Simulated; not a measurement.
# Sc3BC (built on the sites of a database entry of Sc3InC): phonon inputs changed

Which inputs matter for the phonons of Sc3BC (built on the sites of a database entry of Sc3InC), and which break the run?

Main program and level: unnamed code; DFT LDA, scalar-relativistic, plane waves, PAW.

Most raw output is cut from this account.

The structure was built from a prototype and need not be the compound's stable phase.

## (1) The structure

The structure is cubic, space group Pm-3m (No. 221). Conventional cell: a = 4.267 Å, b = 4.267 Å, c = 4.267 Å, α = 90.00°, β = 90.00°, γ = 90.00°. Sc has 2 C at 2.13 Å and 4 B at 3.02 Å and 8 Sc at 3.02 Å nearest. B has 12 Sc at 3.02 Å nearest. Nearest to C lie 6 Sc at 2.13 Å. Farther neighbours are not listed.

As a file:

```cif
data_structure
_symmetry_space_group_name_H-M 'P 1'
_symmetry_Int_Tables_number 1
_cell_length_a 4.2667
_cell_length_b 4.2667
_cell_length_c 4.2667
_cell_angle_alpha 90.000
_cell_angle_beta 90.000
_cell_angle_gamma 90.000
_cell_volume 77.67
loop_
_atom_site_label
_atom_site_type_symbol
_atom_site_fract_x
_atom_site_fract_y
_atom_site_fract_z
_atom_site_occupancy
Sc1 Sc 0.50000 0.00000 0.50000 1
Sc2 Sc 0.00000 0.50000 0.50000 1
Sc3 Sc 0.50000 0.50000 0.00000 1
B4 B 0.00000 0.00000 0.00000 1
C5 C 0.50000 0.50000 0.50000 1
```

## (2) Linear response at the zone centre

The cell comes from relaxations at this level that are not shown. The zone centre comes first: it holds the modes that light can see, as far as symmetry allows. No field response is asked, since the mesh shows no gap.

input.yaml reads:

```yaml
crystal:
  lattice:
    - [4.2666960729, 0.0, 0.0]
    - [0.0, 4.2666960729, 0.0]
    - [0.0, 0.0, 4.2666960729]
  atoms:
    - { symbol: Sc, position: [0.5, 0.0, 0.5] }
    - { symbol: Sc, position: [0.0, 0.5, 0.5] }
    - { symbol: Sc, position: [0.5, 0.5, 0.0] }
    - { symbol: B, position: [0.0, 0.0, 0.0] }
    - { symbol: C, position: [0.5, 0.5, 0.5] }
kpoints:
  mp_grid: { grid: [8, 8, 8] }
hamiltonian:
  xc: lda
scf:
  occupations: { method: methfessel_paxton, width: 0.2 }
output:
  eigenvalues: true
phonons:
  method: dfpt
```

Started as:

```sh
$ dft run input.yaml --threads 8 --pin off --max-ram 14336MiB --backend cpu --events-out ev --progress --plain --runs-dir out
```

Run time: 11 s. Hardware: 8 threads of Intel Xeon Platinum 8488C (Sapphire Rapids), shared host; peak memory 1.3 GiB.

Numbers from this step:

* volume per atom: 15.53 Å³
* gap on the k-mesh: 0 eV
* sum-rule residual before enforcement: 2.97e-5 eV/Å²
* point group: m-3m
* highest optical mode at the zone centre (no LO-TO term): 547.4 cm⁻¹
* lowest optical zone-centre mode: -126.7 cm⁻¹

Patterns of degenerate modes are one choice out of their space. Modes at Γ, with each element's share of the kinetic energy (negative means imaginary):

```csv
mode,frequency (cm⁻¹),symmetry,Sc %,B %,C %
1,-126.7,T1u,19,78,3
2,-126.7,T1u,19,78,3
3,-126.7,T1u,19,78,3
4,0.0,acoustic,86,7,8
5,0.0,acoustic,86,7,8
6,0.0,acoustic,86,7,8
7,114.3,T2u,100,0,0
8,114.3,T2u,100,0,0
9,114.3,T2u,100,0,0
10,329.5,T1u,75,14,11
11,329.5,T1u,75,14,11
12,329.5,T1u,75,14,11
13,547.4,T1u,20,1,79
14,547.4,T1u,20,1,79
15,547.4,T1u,20,1,79
```

Displacements in mode 1 (-126.7 cm⁻¹), the largest set to 1:
```
Sc1  0.02  0.05  0.01
Sc2 -0.01 -0.17  0.01
Sc3  0.02 -0.17  0.00
B4  -0.14  1.00 -0.07
C5  -0.03  0.18 -0.01
```

Displacements in mode 7 (114.3 cm⁻¹), the largest set to 1:
```
Sc1  0.16  0.00  1.00
Sc2  0.00  0.25 -1.00
Sc3 -0.16 -0.25  0.00
B4   0.00  0.00  0.00
C5   0.00  0.00  0.00
```

Before it was imposed, the acoustic sum rule was missed by 3.0e-5 eV/Å². Small misses are needed for a sound result but don't prove that mesh and cutoff are converged. The lowest optical mode is imaginary, 126.7i cm⁻¹, so the energy falls along it.

## (3) Response at finite wavevector

Stability and thermal properties need the whole zone. Linear response on a 4×4×4 q mesh gives force constants as far as a supercell of that size would.

input.yaml: that of step 2 with these lines changed.

```diff
@@ -21 +21,8 @@
   method: dfpt
+  qmesh: [4, 4, 4]
+  temperatures: { t_max: 1000, t_step: 50 }
+  qpath:
+    path:
+      - [[0.0, 0.0, 0.0], [0.0, 0.5, 0.0], [0.5, 0.5, 0.0], [0.0, 0.0, 0.0], [0.5, 0.5, 0.5], [0.0, 0.5, 0.0]]
+      - [[0.5, 0.5, 0.5], [0.5, 0.5, 0.0]]
+    npoints: 10
```

Elapsed: 4.2 min, on 8 threads; peak memory 2.7 GiB; 31 min of CPU time.

Numbers from this step:

```
sum-rule residual before enforcement                    : 3.19e-5 eV/Å²
lowest frequency on the path                            : -131.2 cm⁻¹
highest frequency on the path or at a solved wavevector : 666.2 cm⁻¹
lowest mode on the q mesh (acoustic modes at Γ apart)   : -131.2 cm⁻¹
```

Frequencies (cm⁻¹) solved at each irreducible wavevector; negative means imaginary. Frequencies by wavevector, by row:

```csv
q in reciprocal lattice units,star,mode 1,mode 2,mode 3,mode 4,mode 13,mode 14,mode 15
0 0 0,1,-126.7,-126.7,-126.7,0,547.4,547.4,547.4
0 0 0.25,6,-94,-94,81,81,570.6,570.6,635.5
0 0 -0.5,3,-41,-41,83.3,83.3,587.3,587.3,666.2
0 0.25 0.25,12,-73,-48,67.5,98.9,579.2,610.8,642.7
0 0.25 -0.5,12,-86.9,47.8,74.6,88.3,588.9,622.3,660.5
0 -0.5 -0.5,3,-131.2,49.1,49.1,136.9,592.3,652.7,652.7
0.25 0.25 0.25,8,-59.8,-59.8,21.2,72.3,614.2,614.2,649.2
0.25 0.25 -0.5,12,-87.5,-79,-20,30.3,618,632.2,658.1
0.25 -0.5 -0.5,6,-128.8,-86.1,-86.1,92.1,626.9,653.9,653.9
-0.5 -0.5 -0.5,1,-129.3,-129.3,-129.3,46.3,653.9,653.9,653.9
```

Symmetry leaves 10 wavevectors to solve. The lowest mode among them, the acoustic zeros apart, lies at q = (0, -0.5, -0.5) and is imaginary, 131.2i cm⁻¹, so the energy falls along it.

## (4) Test: a typed displacement of 0.3 Å

The change under test: a typed displacement of 0.3 Å. A short step drowns in force noise and a long one picks up anharmonic terms. Against the base run the input also has finite displacements, to which this key belongs, in place of linear response, in the unit cell and a cap on SCF iterations.

input.yaml, the sections that differ from step 3:

```yaml
scf:
  occupations: { method: methfessel_paxton, width: 0.2 }
  max_iter: 80
phonons:
  method: fd
  supercell: [1, 1, 1]
  amplitude: 0.3
# crystal, kpoints, hamiltonian, output: as in step 3
```

The job ended after 14 s (8 threads; peak memory 0.63 GiB; 1.7 min of CPU time).

Numbers from this step:

* sum-rule residual before enforcement: 0.003295 eV/Å²
* highest optical mode at the zone centre (no LO-TO term): 547.7 cm⁻¹
* lowest optical zone-centre mode: -126.5 cm⁻¹

Patterns of degenerate modes are one choice out of their space. Modes at Γ, with each element's share of the kinetic energy (negative means imaginary):

```csv
mode,frequency (cm⁻¹),symmetry,Sc %,B %,C %
1,-126.5,T1u,19,78,3
2,-126.5,T1u,19,78,3
3,-126.5,T1u,19,78,3
4,0.0,acoustic,86,7,8
5,0.0,acoustic,86,7,8
6,0.0,acoustic,86,7,8
7,114.3,T2u,100,0,0
8,114.3,T2u,100,0,0
9,114.3,T2u,100,0,0
10,329.5,T1u,75,14,11
11,329.5,T1u,75,14,11
12,329.5,T1u,75,14,11
13,547.7,T1u,20,1,79
14,547.7,T1u,20,1,79
15,547.7,T1u,20,1,79
```

With finite displacements and a typed displacement of 0.3 Å in place of linear response, the modes at Γ move by up to 0.3 cm⁻¹. The program judged the typed step too long and went on with 0.01875 Å, as its log says.

## (5) Test: Gaussian smearing 0.3 eV

The change under test: Gaussian smearing 0.3 eV. Smearing changes how the states near the Fermi level or the gap screen a displacement. Against the base run the input also has a 2×2×2 q mesh.

input.yaml, the sections that differ from step 4:

```yaml
scf:
  occupations: { method: gaussian, width: 0.3 }
phonons:
  method: dfpt
  qmesh: [2, 2, 2]
  temperatures: { t_max: 1000, t_step: 50 }
  qpath:
    path:
      - [[0.0, 0.0, 0.0], [0.0, 0.5, 0.0], [0.5, 0.5, 0.0], [0.0, 0.0, 0.0], [0.5, 0.5, 0.5], [0.0, 0.5, 0.0]]
      - [[0.5, 0.5, 0.5], [0.5, 0.5, 0.0]]
    npoints: 10
# crystal, kpoints, hamiltonian, output: as in step 4
```

It took 50 s on 8 threads; peak memory 1.1 GiB.

This step gave:

```
sum-rule residual before enforcement                    : 2.31e-5 eV/Å²
lowest frequency on the path                            : -129.3 cm⁻¹
highest frequency on the path or at a solved wavevector : 660.1 cm⁻¹
highest optical mode at the zone centre (no LO-TO term) : 563.7 cm⁻¹
lowest optical zone-centre mode                         : -113.2 cm⁻¹
lowest mode on the q mesh (acoustic modes at Γ apart)   : -129.3 cm⁻¹
```

Frequencies (cm⁻¹) solved at each irreducible wavevector; negative means imaginary. Frequencies by wavevector, by row:

```csv
q in reciprocal lattice units,star,mode 1,mode 2,mode 3,mode 4,mode 13,mode 14,mode 15
0 0 0,1,-113.2,-113.2,-113.2,0,563.7,563.7,563.7
0 0 -0.5,3,-17.6,-17.6,86.1,86.1,587.8,587.8,660
0 -0.5 -0.5,3,-129.3,52.8,52.8,136.9,594.6,651.1,651.1
-0.5 -0.5 -0.5,1,-126.5,-126.5,-126.5,60.7,650.8,650.8,650.8
```

Patterns of degenerate modes are one choice out of their space. The modes at Γ (shares of kinetic energy by element, %) (negative means imaginary):

```csv
mode,frequency (cm⁻¹),symmetry,Sc %,B %,C %
1,-113.2,T1u,19,79,2
2,-113.2,T1u,19,79,2
3,-113.2,T1u,19,79,2
4,0.0,acoustic,86,7,8
5,0.0,acoustic,86,7,8
6,0.0,acoustic,86,7,8
7,120.5,T2u,100,0,0
8,120.5,T2u,100,0,0
9,120.5,T2u,100,0,0
10,329.1,T1u,76,13,11
11,329.1,T1u,76,13,11
12,329.1,T1u,76,13,11
13,563.7,T1u,20,1,80
14,563.7,T1u,20,1,80
15,563.7,T1u,20,1,80
```

With Gaussian smearing 0.3 eV the modes at Γ move by up to 16.3 cm⁻¹.

## (6) Outcome

```json
{
  "highest optical mode at the zone centre (no LO-TO term), base": "547 cm⁻¹",
  "lowest optical zone-centre mode, base": "-127 cm⁻¹",
  "highest optical mode at the zone centre (no LO-TO term), a typed displacement of 0.3 Å": "548 cm⁻¹",
  "lowest optical zone-centre mode, a typed displacement of 0.3 Å": "-126 cm⁻¹",
  "highest optical mode at the zone centre (no LO-TO term), Gaussian smearing 0.3 eV": "564 cm⁻¹",
  "lowest optical zone-centre mode, Gaussian smearing 0.3 eV": "-113 cm⁻¹"
}
```

In words: Of the tests that ran, the largest move (16.3 cm⁻¹) comes with Gaussian smearing 0.3 eV. With finite displacements and a typed displacement of 0.3 Å in place of linear response, the modes at Γ move by up to 0.3 cm⁻¹. The program judged the typed step too long and went on with 0.01875 Å, as its log says. With Gaussian smearing 0.3 eV the modes at Γ move by up to 16.3 cm⁻¹. The base run itself has imaginary modes: it ran to its end, but the structure is not a minimum. With no gap, or one that is small against the smearing, the frequencies hang on the k mesh and the smearing, most of all near Kohn anomalies. The starting cell was built on a prototype and not taken from a measurement, so the phase need not exist. These are harmonic frequencies at zero temperature: anharmonic shifts, linewidths and thermal expansion are left out.

[Logs are printed without paths, hosts, clocks, repeated set-up lines and the standing remarks that a program may print on its own settings, such as how far it seeks lower states.]

[Hosts, paths, dates, database ids (printed as entryN), source tags and the programs' standing remarks are cut or masked in the printed files.]
